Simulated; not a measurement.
Records of electronic-structure calculations.

**(AlAs)3(BeTe)1 [001] superlattice, started as zinc blende: relaxing the cell for a phonon run**

It takes space group Pmm2 (No. 25, orthorhombic). The conventional cell has a = 3.955 Å, b = 3.975 Å, c = 11.270 Å, α = 90.00°, β = 90.00°, γ = 90.00°. Nearest to Al lie 2 As at 2.42 Å and 2 Te at 2.61 Å. Nearest to Al lie 4 As at 2.42 to 2.45 Å. Nearest to Al lie 4 As at 2.43 to 2.45 Å. As has 4 Al at 2.42 to 2.45 Å nearest. Nearest to As lie 2 Be at 2.24 Å and 2 Al at 2.43 Å. Farther neighbours and most contacts between anions are not listed.

| Quantity | Value |
| --- | --- |
| method | DFT LDA, scalar-relativistic, plane waves, PAW |
| program | unnamed code |
| settings of one run | cutoff 420 eV, 8×8×2 k-mesh, fixed occupations |
| cost | 4 runs, 18 s in all on 8 threads of AMD EPYC 9R45, shared host (the runs of this entry) |
| notes | The structure was built from a prototype and need not be the compound’s stable phase. Spin-orbit coupling is left out, which can matter for the heavy elements here. The starting cell was built on a prototype and not taken from a measurement, so the phase need not exist. |
| space group after relaxation (within 0.01 Å) | Pmm2 |
| lattice constant a | 3.955 Å |
| lattice constant b | 3.975 Å |
| lattice constant c | 11.270 Å |
| volume per atom | 22.1 Å³ |
| gap on the k-mesh | 0.975 eV |

The largest force component left is 0.52 meV/Å and the pressure is 0.000 GPa, within the tolerances set. The cell now holds 22.15 Å³/atom. The relaxation keeps the symmetry of its start, so it says nothing on stability against lower symmetry.

[Hosts, paths, dates, database ids (printed as entryN), source tags and the programs' standing remarks are cut or masked in the printed files.]
